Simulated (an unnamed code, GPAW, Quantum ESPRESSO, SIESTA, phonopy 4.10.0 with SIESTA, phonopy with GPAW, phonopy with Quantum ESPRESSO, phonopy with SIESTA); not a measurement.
# Ba3Hf (Pm-3m): zone-centre modes from displaced atoms, part 2 of 2

Wanted: relaxed cell and Γ modes of Ba3Hf (Pm-3m), from more than one program.

Quantum ESPRESSO 7.5; DFT PBE, scalar-relativistic, plane waves, JTH PAW pseudopotentials (first level; the others are named where they enter).

So far, highest optical zone-centre mode (no LO-TO term) (cm⁻¹): step 5 (force constants by phonopy, Quantum ESPRESSO PBE (own cell)) 83.5; step 8 (force constants by phonopy, GPAW PBE (own cell)) 83.1.

The structure was built from a prototype and need not be the compound's stable phase.

## Step 11: Force constants by phonopy, SIESTA PBE SZP (continued)

No LO-TO term; unit eigenvectors of the mass-weighted matrix. Modes at Γ, with each element's share of the kinetic energy:

| mode | frequency (cm⁻¹) | symmetry | Hf % | Ba % |
| --- | --- | --- | --- | --- |
| 1 | 0.0 | T1u | 30 | 70 |
| 2 | 0.0 | T1u | 30 | 70 |
| 3 | 0.0 | T1u | 30 | 70 |
| 4 | 58.6 | T2u | 0 | 100 |
| 5 | 58.6 | T2u | 0 | 100 |
| 6 | 58.6 | T2u | 0 | 100 |
| 7 | 87.8 | T1u | 61 | 39 |
| 8 | 87.8 | T1u | 61 | 39 |
| 9 | 87.8 | T1u | 61 | 39 |
| 10 | 140.2 | T1u | 9 | 91 |
| 11 | 140.2 | T1u | 9 | 91 |
| 12 | 140.2 | T1u | 9 | 91 |

Displacements in mode 5 (58.6 cm⁻¹), the largest set to 1:
```
Hf1  0.00  0.00  0.00
Ba2  0.00  0.24  1.00
Ba3  0.08  0.00 -1.00
Ba4 -0.08 -0.24  0.00
```

Displacements in mode 9 (87.8 cm⁻¹), the largest set to 1:
```
Hf1  1.00  0.01  0.05
Ba2 -0.86  0.00 -0.01
Ba3 -0.22 -0.01 -0.01
Ba4 -0.22  0.00 -0.04
```

The highest optical mode goes from 83 cm⁻¹ in the first level to 140 cm⁻¹ in the same cell.

## Step 12: The two compared: Quantum ESPRESSO PBE JTH PAW 40 (own cell) and SIESTA PBE SZP

Worked out from the results:

| Item | Value |
| --- | --- |
| root-mean-square difference | 35.95 cm⁻¹ |
| largest difference | 56.76 cm⁻¹ |

Optical modes, paired by symmetry label. Frequencies side by side, by row:

| q (reciprocal lattice) | mode | Quantum ESPRESSO PBE JTH PAW 40 (own cell) (cm⁻¹) | SIESTA PBE SZP (cm⁻¹) |
| --- | --- | --- | --- |
| 0 0 0 | 4 | 54.05 | 58.57 |
| 0 0 0 | 5 | 54.05 | 58.57 |
| 0 0 0 | 6 | 54.05 | 58.57 |
| 0 0 0 | 7 | 62.59 | 87.8 |
| 0 0 0 | 8 | 62.59 | 87.8 |
| 0 0 0 | 9 | 62.59 | 87.8 |
| 0 0 0 | 10 | 83.45 | 140.2 |
| 0 0 0 | 11 | 83.45 | 140.2 |
| 0 0 0 | 12 | 83.45 | 140.2 |

The largest difference on the solved modes is 56.8 cm⁻¹, 68 % of the first level's highest frequency, on a mode that goes from 83 to 140 cm⁻¹. With one functional a miss of this size is no scatter between programs: it points to the atomic-orbital basis or the pseudopotentials of the second run.

## Step 13: Displaced cells, GPAW PBE szp(dzp)

Atomic orbitals (szp(dzp)) on a grid make a smaller and less complete basis than plane waves.

This step: DFT PBE, scalar-relativistic, numerical atomic orbitals (szp(dzp)), GPAW PAW setups (GPAW 26.7.0).

File forces.py:

```python
import os
import numpy as np
from ase.io import read, write
from gpaw import GPAW, FermiDirac
from glob import glob
from ase.parallel import parprint, world

def calculator(label):
    return GPAW(mode='lcao', basis='szp(dzp)', h=0.14, xc='PBE', kpts={'size': (8, 8, 8), 'gamma': True},
                occupations=FermiDirac(0.1), convergence={'density': 1e-7}, maxiter=200, txt=label + '.txt')

forces = []
for name in sorted(glob('POSCAR-*')):
    atoms = read(name, format='vasp')
    atoms.calc = calculator(name.replace('POSCAR', 'disp'))
    forces.append(atoms.get_forces())
    parprint(name, 'energy', round(atoms.get_potential_energy(), 6), 'eV  largest force', round(float(abs(forces[-1]).max()), 5), 'eV/A', flush=True)
if world.rank == 0:
    np.save('forces.npy', np.array(forces))
```

File POSCAR:

```
Hf Ba
 1.0000000000000000
     5.6285437999999992    0.0000000000000000    0.0000000000000000
     0.0000000000000000    5.6285437999999992    0.0000000000000000
     0.0000000000000000    0.0000000000000000    5.6285437999999992
 Hf  Ba 
   1   3
Direct
  0.0000000000000000  0.0000000000000000  0.0000000000000000
  0.0000000000000000  0.5000000000000000  0.5000000000000000
  0.5000000000000000  0.0000000000000000  0.5000000000000000
  0.5000000000000000  0.5000000000000000  0.0000000000000000
```

File displace.py:

```python
import phonopy
from phonopy.interface.calculator import read_crystal_structure, write_supercells_with_displacements

cell, info = read_crystal_structure('POSCAR', interface_mode='vasp')
ph = phonopy.Phonopy(cell, supercell_matrix=[1, 1, 1], primitive_matrix='P')
ph.generate_displacements(distance=0.02)
write_supercells_with_displacements('vasp', ph.supercell, ph.supercells_with_displacements)
ph.save('phonopy_disp.yaml')
print(len(ph.supercells_with_displacements), 'displaced supercells of', len(ph.supercell), 'atoms')
```

Command:

```sh
python displace.py
mpirun -n 4 gpaw python forces.py
```

Hardware: 4 MPI ranks of Arm Neoverse V1, shared host.

The run was cut off at its time limit.

The time allotted to this level ran out, so this level gives no phonons.

## Step 14: All levels side by side

Results are set side by side.

Optical modes at the zone centre, no LO-TO term. Levels:

| level | volume (Å³/atom) | highest (cm⁻¹) | median (cm⁻¹) | lowest optical (cm⁻¹) | imaginary modes |
| --- | --- | --- | --- | --- | --- |
| Quantum ESPRESSO PBE JTH PAW 40 (own cell) | 44.58 | 83.5 | 62.6 | 54 | 0 |
| GPAW PBE 600 (own cell) | 44.6 | 83.1 | 62.9 | 54.4 | 0 |
| SIESTA PBE SZP | 44.58 | 140.2 | 87.8 | 58.6 | 0 |

The highest mode spans 83.1 to 140.2 cm⁻¹ over the rows.

## Step 15: Summary of results

```yaml
space_group_after_relaxation: Pm-3m
highest_and_lowest_optical_mode_quantum_espresso_pbe_jth_paw_40_own_cell: 84 and 54 cm⁻¹
highest_and_lowest_optical_mode_gpaw_pbe_600_own_cell: 83 and 54 cm⁻¹
highest_and_lowest_optical_mode_siesta_pbe_szp: 140 and 59 cm⁻¹
highest_optical_zone_centre_mode_no_lo_to_term_first_level: 83.5 cm⁻¹
```

With Quantum ESPRESSO PBE the optical modes of Ba3Hf at the zone centre run from 54 to 83 cm⁻¹, so it is stable at Γ. In the first level's cell, SIESTA PBE SZP misses Quantum ESPRESSO PBE JTH PAW 40 by 43 % of its highest frequency (root mean square). Each in its own relaxed cell, GPAW PBE 600 misses Quantum ESPRESSO PBE JTH PAW 40 by 0.40 % of its highest frequency (root mean square). GPAW PBE 600 (own cell) and SIESTA PBE SZP stand 43 % apart by the same measure. Where modes are paired by rank, a crossing of modes can hide larger changes than these shares show. No phonons were obtained from GPAW PBE szp(dzp). No row of the table has an imaginary mode at the zone centre; other wavevectors were not solved. These are harmonic frequencies at zero temperature: anharmonic shifts and linewidths and thermal expansion are left out. Spin-orbit coupling is left out, which can matter for the heavy elements here. In a metal the frequencies hang on the k mesh and the smearing, most of all near Kohn anomalies. The structure is a hypothetical one, built on a prototype. The electrons are smeared by 0.1 eV in the forces, which acts like an electron temperature; in a metal or semimetal, modes can move by several per cent with it and with the k mesh.

[Host names and launcher messages were left out of these logs when they were recorded.]

[Logs are printed without paths, hosts, clocks, repeated set-up lines and the standing remarks that a program may print on its own settings, such as how far it seeks lower states.]

[Hosts, paths, dates, database ids (printed as entryN), source tags and the programs' standing remarks are cut or masked in the printed files.]
